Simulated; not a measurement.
# SrS (001) on TaN(001): work function and capacitance, part 3 of 3

How does SrS (001) on TaN(001) act as a gate dielectric or work-function layer?

Plane-wave DFT, LDA, built-in PAW.

So far, work function, upper face (eV): step 2 (the bare metal) 3.60; step 3 (18 atoms, units 1) 2.35; step 6 (20 atoms, units 2) 2.40; step 9 (22 atoms, units 3) 2.28.

## (12) Film on the metal, relaxed, 26 atoms, units 5

System of this step: 5 units of SrS (001) on TaN(001). The cell holds 26 atoms: 8 Ta, 8 N, 5 Sr and 5 S. Its edges and angles: a = 4.257 Å, b = 4.257 Å, c = 39.539 Å, α = 90.0°, β = 90.0°, γ = 90.0°. Regions: metal, 16 atoms (8 Ta and 8 N); film, 10 atoms (5 Sr and 5 S). Vacuum lies along c.

File input.yaml:

```yaml
crystal:
  lattice:
    - [4.25678282, 0.0, 0.0]
    - [0.0, 4.25678282, 0.0]
    - [0.0, 0.0, 39.5391153247]
  atoms:
    - { symbol: Ta, position: [0.0, 0.5, 0.2276226953] }
    - { symbol: Ta, position: [0.5, 0.0, 0.2276226953] }
    - { symbol: "N", position: [0.0, 0.0, 0.2276226953] }
    - { symbol: "N", position: [0.5, 0.5, 0.2276226953] }
    - { symbol: Ta, position: [0.0, 0.0, 0.2833617212] }
    - { symbol: Ta, position: [0.5, 0.5, 0.2833617212] }
    - { symbol: "N", position: [0.0, 0.5, 0.2833617212] }
    - { symbol: "N", position: [0.5, 0.0, 0.2833617212] }
    - { symbol: Ta, position: [0.0, 0.5, 0.3391007472] }
    - { symbol: Ta, position: [0.5, 0.0, 0.3391007472] }
    - { symbol: "N", position: [0.0, 0.0, 0.3391007472] }
    - { symbol: "N", position: [0.5, 0.5, 0.3391007472] }
    - { symbol: Ta, position: [0.0, 0.0, 0.3948397731] }
    - { symbol: Ta, position: [0.5, 0.5, 0.3948397731] }
    - { symbol: "N", position: [0.0, 0.5, 0.3948397731] }
    - { symbol: "N", position: [0.5, 0.0, 0.3948397731] }
    - { symbol: Sr, position: [0.5, 0.5, 0.4678687212] }
    - { symbol: S, position: [0.0, 0.0, 0.4678687212] }
    - { symbol: Sr, position: [0.0, 0.0, 0.5439958671] }
    - { symbol: S, position: [0.5, 0.5, 0.5439958671] }
    - { symbol: Sr, position: [0.5, 0.5, 0.620123013] }
    - { symbol: S, position: [0.0, 0.0, 0.620123013] }
    - { symbol: Sr, position: [0.0, 0.0, 0.6962501588] }
    - { symbol: S, position: [0.5, 0.5, 0.6962501588] }
    - { symbol: Sr, position: [0.5, 0.5, 0.7723773047] }
    - { symbol: S, position: [0.0, 0.0, 0.7723773047] }
kpoints:
  mp_grid: { grid: [8, 8, 1] }
hamiltonian:
  xc: lda
scf:
  occupations: { method: fermi_dirac, width: 0.1 }
  convergence: { dr2_threshold: 1.0e-09 }
efield:
  axis: 3
  dipole_correction: true
  ramp_position: 0.97
  ramp_width: 0.06
relax:
  f_tol: 0.01
  max_steps: 90
  constraints: [{ sites: [0, 1, 2, 3, 4, 5, 6, 7] }]
output:
  write_potential: true
  write_density: true
  volumetric_format: npy
```

Command:

```
> dft run input.yaml --threads 4 --pin off --max-ram 12288MiB --backend cpu --events-out ev --progress --plain --runs-dir out
```

Wall time 8.5 min (4 threads of Arm Neoverse V1, shared host); peak memory 2.5 GiB.

Relaxation path:

```
step  energy less that of the first step (eV)  largest force component (eV/Å)
   1                                   0.0000                          4.3079
   2                                  -0.7688                          0.7275
   3                                  -0.9171                          0.3119
   4                                  -0.9375                          0.1431
   5                                  -0.9396                          0.0407
   6                                  -0.9405                          0.0168
   7                                  -0.9406                          0.0044
```

Forces are held to the 8 operations that the run works with; a distortion that breaks them can't arise in this run.

The atoms that moved most (Å):

| atom | dx | dy | dz | length |
| --- | --- | --- | --- | --- |
| Sr25 | 0.000 | 0.000 | -0.309 | 0.309 |
| S26 | 0.000 | 0.000 | -0.256 | 0.256 |
| N16 | 0.000 | 0.000 | 0.210 | 0.210 |
| N15 | 0.000 | 0.000 | 0.210 | 0.210 |
| S24 | 0.000 | 0.000 | -0.174 | 0.174 |
| Sr23 | 0.000 | 0.000 | -0.165 | 0.165 |
| Sr17 | 0.000 | 0.000 | 0.148 | 0.148 |
| Ta10 | 0.000 | 0.000 | 0.144 | 0.144 |

Final coordinates:

```xyz
26
Lattice="4.2568 0.0000 0.0000 0.0000 4.2568 0.0000 0.0000 0.0000 39.5391" Properties=species:S:1:pos:R:3
Ta    0.0000    2.1284    9.0000
Ta    2.1284    0.0000    9.0000
N     0.0000    0.0000    9.0000
N     2.1284    2.1284    9.0000
Ta    0.0000    0.0000   11.2039
Ta    2.1284    2.1284   11.2039
N     0.0000    2.1284   11.2039
N     2.1284    0.0000   11.2039
Ta    0.0000    2.1284   13.5516
Ta    2.1284    0.0000   13.5516
N     0.0000    0.0000   13.4312
N     2.1284    2.1284   13.4082
Ta    0.0000    0.0000   15.6519
Ta    2.1284    2.1284   15.4794
N     0.0000    2.1284   15.8217
N     2.1284    0.0000   15.8217
Sr    2.1284    2.1284   18.6475
S     0.0000    0.0000   18.4641
Sr    0.0000    0.0000   21.4821
S     2.1284    2.1284   21.5002
Sr    2.1284    2.1284   24.4354
S     0.0000    0.0000   24.4068
Sr    0.0000    0.0000   27.3641
S     2.1284    2.1284   27.3547
Sr    2.1284    2.1284   30.2306
S     0.0000    0.0000   30.2832
```

Running mean over 2.204 and then 3.01 Å of the planar mean; the ramp of the sawtooth is left out. Electron's electrostatic potential energy less the Fermi level against z:

| z (Å) | electron's electrostatic potential energy less the Fermi level (eV) |
| --- | --- |
| 4 | 4.15 |
| 6 | 3.44 |
| 8 | -5.91 |
| 10 | -14.0 |
| 12 | -13.8 |
| 14 | -14.4 |
| 16 | -10.7 |
| 18 | -6.48 |
| 20 | -6.35 |
| 22 | -6.10 |
| 24 | -5.95 |
| 26 | -6.03 |
| 28 | -6.05 |
| 30 | -5.77 |
| 32 | -0.781 |
| 34 | 2.49 |
| 36 | 2.54 |

The relaxation took 7 steps and lowered the energy by 0.94 eV; the largest force on the free atoms ends at 0.0044 eV/Å.

By hand: a sheet of dipoles makes a step −p/(ε₀A) in the electron's potential. With e/ε₀ = 180.95 V·Å, p = 0.1623 e·Å and A = 18.12 Å², that is −180.95 × (0.1623) / 18.12 = -1.620 eV, and the two vacuum levels of the run differ by -1.620 eV.

The work function is now 2.54 eV, -1.06 eV from the bare metal.

## (13) Single point, 26 atoms, units 5, field 0.1 V/Å

File input.yaml:

```yaml
crystal:
  lattice:
    - [4.25678282, 0.0, 0.0]
    - [0.0, 4.25678282, 0.0]
    - [0.0, 0.0, 39.5391153247]
  atoms:
    - { symbol: Ta, position: [0.0, 0.5, 0.2276226953] }
    - { symbol: Ta, position: [0.5, 0.0, 0.2276226953] }
    - { symbol: "N", position: [0.0, 0.0, 0.2276226953] }
    - { symbol: "N", position: [0.5, 0.5, 0.2276226953] }
    - { symbol: Ta, position: [0.0, 0.0, 0.2833617212] }
    - { symbol: Ta, position: [0.5, 0.5, 0.2833617212] }
    - { symbol: "N", position: [0.0, 0.5, 0.2833617212] }
    - { symbol: "N", position: [0.5, 0.0, 0.2833617212] }
    - { symbol: Ta, position: [0.0, 0.5, 0.3427398006] }
    - { symbol: Ta, position: [0.5, 0.0, 0.3427398006] }
    - { symbol: "N", position: [0.0, 0.0, 0.3396949261] }
    - { symbol: "N", position: [0.5, 0.5, 0.33911107] }
    - { symbol: Ta, position: [0.0, 0.0, 0.3958586123] }
    - { symbol: Ta, position: [0.5, 0.5, 0.3914959304] }
    - { symbol: "N", position: [0.0, 0.5, 0.4001519008] }
    - { symbol: "N", position: [0.5, 0.0, 0.4001519008] }
    - { symbol: Sr, position: [0.5, 0.5, 0.4716220109] }
    - { symbol: S, position: [0.0, 0.0, 0.4669819539] }
    - { symbol: Sr, position: [0.0, 0.0, 0.5433133164] }
    - { symbol: S, position: [0.5, 0.5, 0.5437695112] }
    - { symbol: Sr, position: [0.5, 0.5, 0.6180058333] }
    - { symbol: S, position: [0.0, 0.0, 0.6172831859] }
    - { symbol: Sr, position: [0.0, 0.0, 0.692077906] }
    - { symbol: S, position: [0.5, 0.5, 0.6918380993] }
    - { symbol: Sr, position: [0.5, 0.5, 0.7645743043] }
    - { symbol: S, position: [0.0, 0.0, 0.7659046509] }
kpoints:
  mp_grid: { grid: [8, 8, 1] }
hamiltonian:
  xc: lda
scf:
  occupations: { method: fermi_dirac, width: 0.1 }
  convergence: { dr2_threshold: 1.0e-10 }
efield:
  axis: 3
  dipole_correction: true
  ramp_position: 0.97
  ramp_width: 0.06
  amplitude: 0.1
output:
  write_potential: true
  write_density: true
  volumetric_format: npy
```

Wall time 4.1 min (4 threads); peak memory 2.9 GiB.

The dipole is 0.402 e·Å.

## (14) Single point, 26 atoms, units 5, field -0.1 V/Å

Changes to input.yaml since step 13:

```diff
@@ -44,3 +44,3 @@
   ramp_width: 0.06
-  amplitude: 0.1
+  amplitude: -0.1
 output:
```

The job ended after 3.6 min (4 threads; peak memory 2.9 GiB; 14 min of CPU time).

The dipole is -0.0788 e·Å.

## (15) Work function against thickness

This step: plane-wave DFT, LDA, built-in PAW; work function against the film's thickness.

The runs are now put side by side.

Table of work function, upper face by units of the film:

```
units of the film  work function, upper face (eV)
             0.00                            3.60
             1.00                            2.35
             2.00                            2.40
             3.00                            2.28
             5.00                            2.54
```

Table of dipole along the normal by units of the film:

| units of the film | dipole along the normal (e·Å) |
| --- | --- |
| 0.00 | 0.0563 |
| 1.00 | 0.173 |
| 2.00 | 0.176 |
| 3.00 | 0.188 |
| 5.00 | 0.162 |

## (16) Varying the input

This step: plane-wave DFT, LDA, built-in PAW.

System of this step: 1 unit of SrS (001) on TaN(001). The cell holds 18 atoms: 8 Ta, 8 N, 1 Sr and 1 S. Cell: a = 4.257 Å, b = 4.257 Å, c = 27.499 Å, α = 90.0°, β = 90.0°, γ = 90.0°. Regions: metal, 16 atoms (8 Ta and 8 N); film, 2 atoms (1 Sr and 1 S). Vacuum lies along c.

A run with a changed input: it repeats the earlier run at 0.1 V/Å, 1 unit with scf.occupations.method from fermi_dirac to gaussian, scf.occupations.width from 0.1 to 0.01, crystal.symmetry to detect: false and basis.ecutrho_ratio to 6.

File input.yaml:

```yaml
crystal:
  lattice:
    - [4.25678282, 0.0, 0.0]
    - [0.0, 4.25678282, 0.0]
    - [0.0, 0.0, 27.4991153247]
  atoms:
    - { symbol: Ta, position: [0.0, 0.5, 0.327283256] }
    - { symbol: Ta, position: [0.5, 0.0, 0.327283256] }
    - { symbol: "N", position: [0.0, 0.0, 0.327283256] }
    - { symbol: "N", position: [0.5, 0.5, 0.327283256] }
    - { symbol: Ta, position: [0.0, 0.0, 0.407426626] }
    - { symbol: Ta, position: [0.5, 0.5, 0.407426626] }
    - { symbol: "N", position: [0.0, 0.5, 0.407426626] }
    - { symbol: "N", position: [0.5, 0.0, 0.407426626] }
    - { symbol: Ta, position: [0.0, 0.5, 0.4931697629] }
    - { symbol: Ta, position: [0.5, 0.0, 0.4931697629] }
    - { symbol: "N", position: [0.0, 0.0, 0.4881700545] }
    - { symbol: "N", position: [0.5, 0.5, 0.4875800277] }
    - { symbol: Ta, position: [0.0, 0.0, 0.5702749053] }
    - { symbol: Ta, position: [0.5, 0.5, 0.5637025738] }
    - { symbol: "N", position: [0.0, 0.5, 0.5748758925] }
    - { symbol: "N", position: [0.5, 0.0, 0.5748758925] }
    - { symbol: Sr, position: [0.5, 0.5, 0.678532871] }
    - { symbol: S, position: [0.0, 0.0, 0.6685096575] }
  symmetry: { detect: false }
kpoints:
  mp_grid: { grid: [8, 8, 1] }
hamiltonian:
  xc: lda
scf:
  occupations: { method: gaussian, width: 0.01 }
  convergence: { dr2_threshold: 1.0e-10 }
efield:
  axis: 3
  dipole_correction: true
  ramp_position: 0.97
  ramp_width: 0.06
  amplitude: 0.1
output:
  write_potential: true
  write_density: true
  volumetric_format: npy
basis:
  ecutrho_ratio: 6
```

The job ended after 2 min (4 threads; peak memory 2.4 GiB; 7.9 min of CPU time).

This step gave:

- energy at zero smearing: -84783.9472 eV
- dipole along the normal: 0.3214 e·Å

```csv
quantity,this run,earlier run,difference
dipole along the normal (e·Å),0.3214,0.3162,0.0052
```

It moves by +0.00521 e·Å.

## (17) A changed input

An input spoilt on purpose, to show how the run answers: it repeats the earlier run at 0.1 V/Å, 1 unit with efield.amplitude from 0.1 to 3.0, and scf.max_iter set to 75.

Changes to input.yaml since step 16:

```diff
@@ -24,3 +24,2 @@
     - { symbol: S, position: [0.0, 0.0, 0.6685096575] }
-  symmetry: { detect: false }
 kpoints:
@@ -30,4 +29,5 @@
 scf:
-  occupations: { method: gaussian, width: 0.01 }
+  occupations: { method: fermi_dirac, width: 0.1 }
   convergence: { dr2_threshold: 1.0e-10 }
+  max_iter: 75
 efield:
@@ -37,3 +37,3 @@
   ramp_width: 0.06
-  amplitude: 0.1
+  amplitude: 3.0
 output:
@@ -42,3 +42 @@
   volumetric_format: npy
-basis:
-  ecutrho_ratio: 6
```

Run time: 75 s. Hardware: 4 threads; peak memory 1.7 GiB.

```
                     quantity  this run  earlier run  difference
dipole along the normal (e·Å)     4.241       0.3162         3.9
```

The applied field differs between the two, so the dipoles differ in any case.

In so strong a field the program warns of density in the ramp of the sawtooth; these numbers are not the system's.

## (18) Results

| Item | Value |
| --- | --- |
| work function of the strained metal | 3.60 eV |
| work function with 1 unit | 2.35 eV |
| work function with 2 units | 2.40 eV |
| work function with 3 units | 2.28 eV |
| work function with 5 units | 2.54 eV |

The thickest film changes the work function by -1.06 eV, to 2.54 eV; no ε of the film was obtained. The change has not levelled off over these thicknesses. A fall is what compression of the metal's electron tail, or electrons passing from film to metal, would give. In some field runs the program warns of electrons in the vacuum, so the response of those films is left out. Film thickness counts from the metal's top layer to the film's top atom, and the fit includes the thinnest film, which has no interior. The metal is strained by -1.9 % against its tabulated lattice to fit the film, and one registry was run.

[Logs are printed without paths, hosts, clocks, repeated set-up lines and the standing remarks that a program may print on its own settings, such as how far it seeks lower states.]

[Hosts, paths, dates, database ids (printed as entryN), source tags and the programs' standing remarks are cut or masked in the printed files.]

[Maps of the electrostatic potential energy from the program leave out the sawtooth potential of an applied field or a dipole correction, so their vacuum need not be flat; planar profiles and work functions include it.]
